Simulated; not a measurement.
# ZrC/GaN/ZrN: conductance against the thickness of the layer, part 4 of 6

Wanted: T(E), the conductance and its decay constant for ZrC/GaN/ZrN. The lower electrode is ZrC rock salt(111), the upper one ZrN rock salt(111); the barrier is GaN wurtzite(0001) (whole bilayers). In the first transport cell, after relaxation, the nearest pair of electrode and barrier is Zr–N at 2.65 Å, at a slant, at the lower face and Zr–N at 2.97 Å, along the normal, at the upper one. All share a net of side 3.33 Å, which strains the lower electrode by +0.0 %, the upper one by +2.4 % and the barrier by +3.4 %, against typed lattice constants near PBE's. The first steps treat the bulk electrodes alone.

PBE DFT, plane waves, PAW files (the session's first sound run).

So far, transmission at the Fermi level (a spin, zone mean): step 5 (transmission over a wide range of energy) 0.00251. Also channels of the lower lead: step 5 0.333.

## (6) Conductance, atomic planes in the barrier 4, gap between the electrodes 7.47 Å

Level of this step: PBE DFT, plane waves, PAW files; ballistic transmission by layer matching between semi-infinite leads.

System of this step: ZrC/GaN/ZrN. The cell holds 34 atoms: 16 Zr, 7 C, 9 N and 2 Ga. Cell: a = 3.330 Å, b = 3.330 Å, c = 58.179 Å, α = 90.0°, β = 90.0°, γ = 120.0°. Regions: left electrode, 15 atoms (8 Zr and 7 C); barrier, 4 atoms (2 N and 2 Ga); right electrode, 15 atoms (8 Zr and 7 N). Vacuum lies along c.

The conductance needs T(E) within ten thermal energies of the Fermi level, on steps under 1.5 kT, and a finer mesh (30×30), since the current can rest on few wavevectors.

Input file input.yaml:

```yaml
crystal:
  lattice:
    - [3.33, 0.0, 0.0]
    - [-1.665, 2.8838645946, 0.0]
    - [0.0, 0.0, 58.1789321337]
  atoms:
    - { symbol: Zr, position: [0.33333333, 0.66666667, 0.1203184683] }
    - { symbol: C, position: [0.66666667, 0.33333333, 0.1436829008] }
    - { symbol: Zr, position: [0.0, 0.0, 0.1670473333] }
    - { symbol: C, position: [0.33333333, 0.66666667, 0.1904117659] }
    - { symbol: Zr, position: [0.66666667, 0.33333333, 0.2137761984] }
    - { symbol: C, position: [0.0, 0.0, 0.2371406309] }
    - { symbol: Zr, position: [0.33333333, 0.66666667, 0.2605050635] }
    - { symbol: C, position: [0.66666667, 0.33333333, 0.283869496] }
    - { symbol: Zr, position: [0.0, 0.0, 0.3072339285] }
    - { symbol: C, position: [0.33333333, 0.66666667, 0.330598361] }
    - { symbol: Zr, position: [0.66666667, 0.33333333, 0.3539627936] }
    - { symbol: C, position: [0.0, 0.0, 0.3773272261] }
    - { symbol: Zr, position: [0.33333333, 0.66666667, 0.4006916586] }
    - { symbol: C, position: [0.66666667, 0.33333333, 0.4240560912] }
    - { symbol: Zr, position: [0.0, 0.0, 0.4413478513] }
    - { symbol: "N", position: [0.33333333, 0.66666667, 0.4725754789] }
    - { symbol: Ga, position: [0.66666667, 0.33333333, 0.4853094606] }
    - { symbol: "N", position: [0.66666667, 0.33333333, 0.5187772097] }
    - { symbol: Ga, position: [0.33333333, 0.66666667, 0.5306898605] }
    - { symbol: Zr, position: [0.66666667, 0.33333333, 0.5698031859] }
    - { symbol: "N", position: [0.0, 0.0, 0.5890250074] }
    - { symbol: Zr, position: [0.33333333, 0.66666667, 0.6113832016] }
    - { symbol: "N", position: [0.66666667, 0.33333333, 0.6337413958] }
    - { symbol: Zr, position: [0.0, 0.0, 0.65609959] }
    - { symbol: "N", position: [0.33333333, 0.66666667, 0.6784577841] }
    - { symbol: Zr, position: [0.66666667, 0.33333333, 0.7008159783] }
    - { symbol: "N", position: [0.0, 0.0, 0.7231741725] }
    - { symbol: Zr, position: [0.33333333, 0.66666667, 0.7455323667] }
    - { symbol: "N", position: [0.66666667, 0.33333333, 0.7678905608] }
    - { symbol: Zr, position: [0.0, 0.0, 0.790248755] }
    - { symbol: "N", position: [0.33333333, 0.66666667, 0.8126069492] }
    - { symbol: Zr, position: [0.66666667, 0.33333333, 0.8349651434] }
    - { symbol: "N", position: [0.0, 0.0, 0.8573233376] }
    - { symbol: Zr, position: [0.33333333, 0.66666667, 0.8796815317] }
kpoints:
  mp_grid: { grid: [12, 12, 1] }
scf:
  occupations: { method: fermi_dirac, width: 0.1 }
  max_iter: 150
hamiltonian:
  xc: pbe
output:
  transmission:
    kmesh: [30, 30]
    e_range: [-0.26, 0.27]
    de: 0.0375
    leads: [[6, 8], [26, 28]]
```

Launch:

```bash
$ dft run input.yaml --threads 4 --pin off --max-ram 10240MiB --backend cpu --events-out ev --progress --plain --runs-dir out
```

Numbers of over 12 decimals in the logs are rounded to 6 here.

Log:

```text
[...]
Crystal: 34 atoms, lattice volume = 558.708 Å³
Basis set: ecut = 420 eV, 11103 PW (Γ)
Bands: 180, of which v1, the nominal top of the filled ones, is band 146 counted from 1 (145 counted from 0)
Symmetry: 6 space group operations
[...]
k-points: 19 of 144 (time reversal used)
[...]
SCF iter   1: F=—  HF=-79755.907475 eV  |F-HF|=—  |Δ(HF+E_count)|=         —  Δρ=6.71e-3  dr2=1.91e1  ethr=1.77e-3  ⟨swp⟩=6.7  Hψ=13947  notcnv=0  defer=13
[...]
SCF iter   9: F=-79755.727008 eV  HF=-79755.727008 eV  |F-HF|=4.63e-8  |Δ(HF+E_count)|=   1.53e-7  Δρ=2.79e-6  dr2=7.97e-8  ethr=3.44e-11  ⟨swp⟩=15.9  Hψ=14159  notcnv=0
SCF 1 converged in 9 iterations: F = -79755.727008 eV  dr2 = 7.97e-8
[...]
transmission: 404 of 4004 steps passed
transmission: 804 of 4004 steps passed
[...]
transmission: 4004 of 4004 steps passed
SCF converged after 9 iterations
Free energy (F): -79755.727008 eV
[...]
Internal energy: -79755.275890 eV  (E = F + TS)
E sigma→0 (E₀):  -79755.501449 eV
Entropy (-TS):   -0.451117 eV (-13.268 meV/atom)
Fermi energy:    11.527995 eV
[...]
--- Band table (eV; the first three rows and the last of 19) ---
  k-point 0: bands = [... 142 lower, 11.4852, 11.5425, 11.5732, 11.6274, 11.7262, 11.7262, 11.7546, 11.7546, ... 30 higher]
  k-point 1: bands = [... 142 lower, 11.3303, 11.3853, 11.4355, 11.5327, 11.6188, 11.6824, 11.7322, 11.8688, ... 30 higher]
  k-point 2: bands = [... 142 lower, 11.1446, 11.1545, 11.4109, 11.5043, 11.6430, 11.7685, 11.8315, 11.8662, ... 30 higher]
  k-point 18: bands = [... 142 lower, 11.5061, 11.8490, 11.8556, 11.9315, 12.0474, 12.1745, 12.1849, 12.5540, ... 30 higher]
--- Transmission ---
  basis      : 85 plane waves across, 44 finite elements along
  points     : 91, standing for a mesh of 30 x 30
  filling    : by the input's occupations and mesh, since the crystals that have channels conduct as metals do. If one of these is a semiconductor, that mesh has misplaced its level
[...]
filled         : 72.7 meV under the level at which it is neutral
    channels       : 2.733333e-1 a spin
    conductance    : 2.3354e14 S/m² at 300 K; may be off by some 0.0 % by where its bands' edges are placed, 10.5 % from the k-mesh, 5.1 % from the distance to neutral
    slowest decay  : 0.0186 /Å at (0.2000, 0.0333)
  crystal 1  : Zr1N1, at the sites [26, 28], period 2.6016 Å, over 18.21 Å; its Hamiltonian steps by up to 25.3 meV: too much for a lead, lay more layers or, if its atoms are ordered, name the step of that order
[...]
filled         : 2.2 meV under the level at which it is neutral
    channels       : 1.373333e0 a spin
[...]
slowest decay  : 0.2356 /Å at (0.3333, 0.3333)
  junction   : crystal 0 to crystal 1, 17.72 to 40.63 Å
    transmission   : 8.711076e-3 a spin
    conductance    : 8.7533e12 S/m² at 300 K (8.1831e12 on every other point, 9.8577e12 on every other energy)
    error estimate : 12.6 % from the energy spacing and 29.1 % from band edges of the leads and from resonances (wavevectors taken as independent; lower de), 21.0 % from the k-mesh, 61.0 % from the steps of its leads' Hamiltonians or their offsets (lay more layers), 87.3 % from the distance to neutral
    resistance     : 1.1165e-1 Ω µm² beyond half of each lead's own
```

It took 2 min on 4 threads of Intel Xeon Platinum 8488C (Sapphire Rapids), shared host; peak memory 3.1 GiB; 7.3 min of CPU time.

This step gave:

```yaml
free_energy: -79755.7270 eV
fermi_energy: 11.53 eV
transmission_at_the_fermi_level_a_spin_zone_mean: 0.008711
channels_of_the_lower_lead: 0.2733
channels_of_the_upper_lead: 1.373
potential_step_in_the_lower_lead: 14 meV
ballistic_conductance_of_the_lower_lead: 2.34e14 S/m²
potential_step_in_the_upper_lead: 25.3 meV
ballistic_conductance_of_the_upper_lead: 1.11e15 S/m²
junction_conductance: 8.75e12 S/m²
error_estimates_by_source_in_the_log_s_order: 12.6, 29.1, 21, 61, 87.3 %
resistance_area_product_beyond_the_leads: 0.1116 Ω um²
```

One spin. Table of transmission, zone mean by energy, zero at the Fermi level:

| energy (eV) | transmission, zone mean |
| --- | --- |
| -0.260 | 1.0e-3 |
| -0.223 | 0.00100 |
| -0.185 | 0.00129 |
| -0.147 | 0.00169 |
| -0.110 | 0.00227 |
| -0.072 | 0.00326 |
| -0.035 | 0.00500 |
| 0.003 | 0.00871 |
| 0.040 | 0.0174 |
| 0.077 | 0.0216 |
| 0.115 | 0.0247 |
| 0.152 | 0.0308 |
| 0.190 | 0.0325 |
| 0.228 | 0.0305 |
| 0.265 | 0.0226 |

One spin. The open channels, zone mean by energy, zero at the Fermi level:

| energy (eV) | lower lead | upper lead |
| --- | --- | --- |
| -0.260 | 0.4 | 1.27 |
| -0.223 | 0.353 | 1.26 |
| -0.185 | 0.347 | 1.27 |
| -0.147 | 0.32 | 1.29 |
| -0.110 | 0.327 | 1.34 |
| -0.072 | 0.32 | 1.35 |
| -0.035 | 0.293 | 1.37 |
| 0.003 | 0.273 | 1.37 |
| 0.040 | 0.293 | 1.38 |
| 0.077 | 0.3 | 1.41 |
| 0.115 | 0.34 | 1.45 |
| 0.152 | 0.353 | 1.43 |
| 0.190 | 0.367 | 1.46 |
| 0.228 | 0.393 | 1.49 |
| 0.265 | 0.387 | 1.49 |

Transmission over k1 and k2. At 0.0025 eV from the Fermi level; zeros and values more than six decades under the largest are shown at that floor.

log10 of the mean of each cell; the least values stand at a floor. Values, 12 rows by 16 columns:
```
-4.6 -3.8 -4.2 -6.6 -6.6 -6.6 -6.6 -4.3 -3.7 -5.4 -6.6 -6.6 -6.6 -6.6 -6.6 -6.6
-6.6 -3.8 -3.5 -3.2 -6.6 -6.6 -6.6 -3.2 -3.3 -4.8 -6.6 -6.6 -6.6 -6.6 -6.6 -6.6
-6.6 -6.6 -3.4 -2.0 -1.7 -6.6 -6.6 -2.0 -1.7 -3.1 -6.6 -6.6 -6.6 -6.6 -6.6 -6.6
-6.6 -6.6 -6.6 -2.8 -1.9 -2.0 -6.6 -6.6 -1.6 -3.4 -6.6 -6.6 -6.6 -6.6 -6.6 -6.6
-6.6 -6.6 -6.6 -6.6 -6.6 -3.5 -1.3 -1.0 -1.2 -2.7 -6.6 -6.6 -6.6 -6.6 -6.6 -6.6
-4.6 -3.5 -3.2 -2.0 -1.6 -2.0 -1.1 -0.7 -0.8 -1.0 -2.1 -1.6 -1.7 -2.9 -3.3 -4.6
-5.3 -4.6 -4.1 -2.7 -2.1 -6.6 -2.3 -1.0 -0.7 -0.8 -1.7 -6.6 -2.1 -2.7 -4.0 -4.6
-6.6 -6.6 -6.6 -6.6 -6.6 -6.6 -6.6 -3.2 -1.5 -1.5 -2.3 -6.6 -6.6 -6.6 -6.6 -6.6
-6.6 -6.6 -6.6 -6.6 -6.6 -6.6 -6.6 -2.1 -1.5 -3.4 -6.6 -1.6 -1.8 -3.1 -6.6 -6.6
-6.6 -6.6 -6.6 -6.6 -6.6 -6.6 -6.6 -2.7 -2.0 -3.1 -6.6 -2.8 -2.1 -2.6 -4.3 -6.6
-6.6 -6.6 -6.6 -6.6 -6.6 -6.6 -6.6 -4.2 -3.3 -4.8 -6.6 -6.6 -6.6 -4.0 -3.3 -4.9
-5.3 -6.5 -6.6 -6.6 -6.6 -6.6 -6.6 -4.7 -4.6 -5.4 -6.6 -6.6 -6.6 -6.6 -5.5 -4.4
```
Columns: k1 (b1) from -0.5 to 0.467; rows upwards: k2 (b2) from -0.5 to 0.467.

G = 8.8e12 S/m² (1/G = 0.114 Ω µm²). The largest error estimate is 87 %, from the leads' distance from neutrality. In the worse lead the potential repeats within 25.3 meV, which the program flags as too much for a lead, so G carries that doubt. By hand, Landauer's formula with T at one energy: G = (e²/h) ΣT / A = 3.874e-5 S × 0.0174 / 9.603 Å² = 7.0e12 S/m², with T summed over both spins. The printed value averages T over the Fermi window and is 1.2 times this.

## (7) Conductance, 38 atoms

System of this step: ZrC/GaN/ZrN. The cell holds 38 atoms: 16 Zr, 7 C, 11 N and 4 Ga. Cell: a = 3.330 Å, b = 3.330 Å, c = 63.362 Å, α = 90.0°, β = 90.0°, γ = 120.0°. Regions: left electrode, 15 atoms (8 Zr and 7 C); barrier, 8 atoms (4 N and 4 Ga); right electrode, 15 atoms (8 Zr and 7 N). Vacuum lies along c.

Barrier layers are added or taken out in the middle, and the relaxed faces stay.

Input file input.yaml:

```yaml
crystal:
  lattice:
    - [3.33, 0.0, 0.0]
    - [-1.665, 2.8838645946, 0.0]
    - [0.0, 0.0, 63.3616463489]
  atoms:
    - { symbol: Zr, position: [0.33333333, 0.66666667, 0.1104769273] }
    - { symbol: C, position: [0.66666667, 0.33333333, 0.1319302483] }
    - { symbol: Zr, position: [0.0, 0.0, 0.1533835692] }
    - { symbol: C, position: [0.33333333, 0.66666667, 0.1748368902] }
    - { symbol: Zr, position: [0.66666667, 0.33333333, 0.1962902111] }
    - { symbol: C, position: [0.0, 0.0, 0.2177435321] }
    - { symbol: Zr, position: [0.33333333, 0.66666667, 0.239196853] }
    - { symbol: C, position: [0.66666667, 0.33333333, 0.2606501739] }
    - { symbol: Zr, position: [0.0, 0.0, 0.2821034949] }
    - { symbol: C, position: [0.33333333, 0.66666667, 0.3035568158] }
    - { symbol: Zr, position: [0.66666667, 0.33333333, 0.3250101368] }
    - { symbol: C, position: [0.0, 0.0, 0.3464634577] }
    - { symbol: Zr, position: [0.33333333, 0.66666667, 0.3679167786] }
    - { symbol: C, position: [0.66666667, 0.33333333, 0.3893700996] }
    - { symbol: Zr, position: [0.0, 0.0, 0.405247467] }
    - { symbol: "N", position: [0.33333333, 0.66666667, 0.433920807] }
    - { symbol: Ga, position: [0.66666667, 0.33333333, 0.4456132029] }
    - { symbol: "N", position: [0.66666667, 0.33333333, 0.476343432] }
    - { symbol: Ga, position: [0.33333333, 0.66666667, 0.4864534342] }
    - { symbol: "N", position: [0.33333333, 0.66666667, 0.5172478528] }
    - { symbol: Ga, position: [0.66666667, 0.33333333, 0.5273835813] }
    - { symbol: "N", position: [0.66666667, 0.33333333, 0.5581391951] }
    - { symbol: Ga, position: [0.33333333, 0.66666667, 0.5690774415] }
    - { symbol: Zr, position: [0.66666667, 0.33333333, 0.6049914626] }
    - { symbol: "N", position: [0.0, 0.0, 0.6226410206] }
    - { symbol: Zr, position: [0.33333333, 0.66666667, 0.6431704092] }
    - { symbol: "N", position: [0.66666667, 0.33333333, 0.6636997978] }
    - { symbol: Zr, position: [0.0, 0.0, 0.6842291864] }
    - { symbol: "N", position: [0.33333333, 0.66666667, 0.7047585751] }
    - { symbol: Zr, position: [0.66666667, 0.33333333, 0.7252879637] }
    - { symbol: "N", position: [0.0, 0.0, 0.7458173523] }
    - { symbol: Zr, position: [0.33333333, 0.66666667, 0.7663467409] }
    - { symbol: "N", position: [0.66666667, 0.33333333, 0.7868761295] }
    - { symbol: Zr, position: [0.0, 0.0, 0.8074055182] }
    - { symbol: "N", position: [0.33333333, 0.66666667, 0.8279349068] }
    - { symbol: Zr, position: [0.66666667, 0.33333333, 0.8484642954] }
    - { symbol: "N", position: [0.0, 0.0, 0.868993684] }
    - { symbol: Zr, position: [0.33333333, 0.66666667, 0.8895230727] }
kpoints:
  mp_grid: { grid: [12, 12, 1] }
scf:
  occupations: { method: fermi_dirac, width: 0.1 }
  max_iter: 150
hamiltonian:
  xc: pbe
output:
  transmission:
    kmesh: [30, 30]
    e_range: [-0.26, 0.27]
    de: 0.0375
    leads: [[6, 8], [30, 32]]
```

Log:

```text
[...]
Crystal: 38 atoms, lattice volume = 608.479 Å³
Basis set: ecut = 420 eV, 12067 PW (Γ)
Bands: 202, of which v1, the nominal top of the filled ones, is band 164 counted from 1 (163 counted from 0)
Symmetry: 6 space group operations
[...]
k-points: 19 of 144 (time reversal used)
[...]
SCF iter   1: F=—  HF=-88091.583834 eV  |F-HF|=—  |Δ(HF+E_count)|=         —  Δρ=6.82e-3  dr2=4.49e1  ethr=1.77e-3  ⟨swp⟩=6.9  Hψ=16088  notcnv=0  defer=33
[...]
SCF iter  11: F=-88091.371777 eV  HF=-88091.371777 eV  |F-HF|=1.31e-8  |Δ(HF+E_count)|=   1.12e-8  Δρ=1.13e-6  dr2=2.54e-8  ethr=3.06e-11  ⟨swp⟩=17.5  Hψ=13209  notcnv=0
SCF 1 converged in 11 iterations: F = -88091.371777 eV  dr2 = 2.54e-8
[...]
transmission: 467 of 4641 steps passed
transmission: 934 of 4641 steps passed
[...]
transmission: 4641 of 4641 steps passed
SCF converged after 11 iterations
Free energy (F): -88091.371777 eV
[...]
Internal energy: -88090.922527 eV  (E = F + TS)
E sigma→0 (E₀):  -88091.147152 eV
Entropy (-TS):   -0.449250 eV (-11.822 meV/atom)
Fermi energy:    11.446321 eV
[...]
--- Band table (eV; the first three rows and the last of 19) ---
  k-point 0: bands = [... 160 lower, 11.1937, 11.4473, 11.4888, 11.5276, 11.6482, 11.6482, 11.6715, 11.6715, ... 34 higher]
  k-point 1: bands = [... 160 lower, 11.2451, 11.2718, 11.3573, 11.4172, 11.4522, 11.5728, 11.6324, 11.7910, ... 34 higher]
  k-point 2: bands = [... 160 lower, 11.0646, 11.0716, 11.3256, 11.4374, 11.5647, 11.6884, 11.7541, 11.7892, ... 34 higher]
  k-point 18: bands = [... 160 lower, 11.4244, 11.7739, 11.7812, 11.8581, 11.9689, 12.1083, 12.1251, 12.4787, ... 34 higher]
--- Transmission ---
  basis      : 85 plane waves across, 51 finite elements along
  points     : 91, standing for a mesh of 30 x 30
[...]
filled         : 74.6 meV under the level at which it is neutral
    channels       : 2.733333e-1 a spin
[...]
slowest decay  : 0.0198 /Å at (0.1333, 0.0000)
[...]
filled         : 2.8 meV under the level at which it is neutral
    channels       : 1.373333e0 a spin
[...]
slowest decay  : 0.2358 /Å at (0.3333, 0.3333)
  junction   : crystal 0 to crystal 1, 17.72 to 46.09 Å
    transmission   : 3.852325e-3 a spin
[...]
resistance     : 3.2990e-1 Ω µm² beyond half of each lead's own
```

Run time: 2.4 min. Hardware: 4 threads; peak memory 3.7 GiB; 8.8 min of CPU time.

This step gave:

* free energy: -88091.3718 eV
* Fermi energy: 11.45 eV
* transmission at the Fermi level (a spin, zone mean): 0.003852
* potential step in the lower lead: 12.2 meV
* potential step in the upper lead: 30.2 meV
* junction conductance: 3.01e12 S/m²
* error estimates by source, in the log's order: 4.3, 1.3, 109.6, 51.3, 8.1 %
* resistance-area product beyond the leads: 0.3299 Ω um²

One spin. The transmission, zone mean by energy, zero at the Fermi level:

| energy (eV) | transmission, zone mean |
| --- | --- |
| -0.260 | 6.2e-4 |
| -0.223 | 0.00240 |
| -0.185 | 0.00401 |
| -0.147 | 0.00214 |
| -0.110 | 0.00233 |
| -0.072 | 0.00447 |
| -0.035 | 0.00382 |
| 0.003 | 0.00385 |
| 0.040 | 0.00415 |
| 0.077 | 0.00346 |
| 0.115 | 0.00299 |
| 0.152 | 0.00233 |
| 0.190 | 0.00172 |
| 0.228 | 0.00197 |
| 0.265 | 0.00113 |

One spin. Open channels, zone mean against energy, zero at the Fermi level:

| energy (eV) | lower lead | upper lead |
| --- | --- | --- |
| -0.260 | 0.407 | 1.27 |
| -0.223 | 0.353 | 1.26 |
| -0.185 | 0.347 | 1.27 |
| -0.147 | 0.32 | 1.29 |
| -0.110 | 0.327 | 1.34 |
| -0.072 | 0.32 | 1.35 |
| -0.035 | 0.293 | 1.37 |
| 0.003 | 0.273 | 1.37 |
| 0.040 | 0.28 | 1.38 |
| 0.077 | 0.3 | 1.41 |
| 0.115 | 0.343 | 1.45 |
| 0.152 | 0.353 | 1.43 |
| 0.190 | 0.367 | 1.46 |
| 0.228 | 0.407 | 1.49 |
| 0.265 | 0.387 | 1.49 |

Transmission over k1 and k2. At 0.0025 eV from the Fermi level; zeros and values more than six decades under the largest are shown at that floor.

log10 of the mean of each cell; the least values stand at a floor. Values, 12 rows by 16 columns:
```
-5.3 -4.7 -5.0 -6.5 -6.5 -6.5 -6.5 -5.0 -4.6 -6.2 -6.5 -6.5 -6.5 -6.5 -6.5 -6.5
-6.5 -4.6 -3.7 -4.0 -6.5 -6.5 -6.5 -4.0 -3.7 -5.3 -6.5 -6.5 -6.5 -6.5 -6.5 -6.5
-6.5 -6.5 -4.4 -3.5 -3.7 -6.5 -6.5 -3.8 -3.4 -4.7 -6.5 -6.5 -6.5 -6.5 -6.5 -6.5
-6.5 -6.5 -6.5 -4.8 -4.1 -4.2 -6.5 -6.5 -3.8 -5.4 -6.5 -6.5 -6.5 -6.5 -6.5 -6.5
-6.5 -6.5 -6.5 -6.5 -6.5 -3.6 -1.1 -1.3 -1.1 -2.8 -6.5 -6.5 -6.5 -6.5 -6.5 -6.5
-5.3 -4.4 -3.7 -3.5 -3.8 -3.5 -1.0 -2.1 -1.9 -1.1 -1.7 -3.8 -3.5 -3.6 -4.0 -5.3
-5.8 -5.4 -4.5 -3.9 -4.0 -6.5 -2.4 -1.4 -1.3 -1.1 -1.7 -6.5 -4.0 -3.9 -4.5 -5.4
-6.5 -6.5 -6.5 -6.5 -6.5 -6.5 -6.5 -3.3 -1.3 -1.4 -2.0 -6.5 -6.5 -6.5 -6.5 -6.5
-6.5 -6.5 -6.5 -6.5 -6.5 -6.5 -6.5 -4.0 -3.6 -5.4 -6.5 -3.8 -3.8 -4.6 -6.5 -6.5
-6.5 -6.5 -6.5 -6.5 -6.5 -6.5 -6.5 -3.9 -3.4 -4.7 -6.5 -4.8 -3.6 -3.5 -4.7 -6.5
-6.5 -6.5 -6.5 -6.5 -6.5 -6.5 -6.5 -4.9 -3.9 -5.3 -6.5 -6.5 -6.5 -4.3 -4.0 -5.7
-5.8 -6.5 -6.5 -6.5 -6.5 -6.5 -6.5 -5.4 -5.4 -6.2 -6.5 -6.5 -6.5 -6.5 -6.3 -5.2
```
Columns: k1 (b1) from -0.5 to 0.467; rows upwards: k2 (b2) from -0.5 to 0.467.

G = 3.0e12 S/m² (1/G = 0.332 Ω µm²), 0.34 times the step before of this kind. The largest error estimate is 110 %, from the mesh across the current. In the worse lead the potential repeats within 30 meV, which the program flags as too much for a lead, so G carries that doubt.

(Continued in part 5 of 6.)

[Logs are printed without paths, hosts, clocks, repeated set-up lines and the standing remarks that a program may print on its own settings, such as how far it seeks lower states.]

[Hosts, paths, dates, database ids (printed as entryN), source tags and the programs' standing remarks are cut or masked in the printed files.]
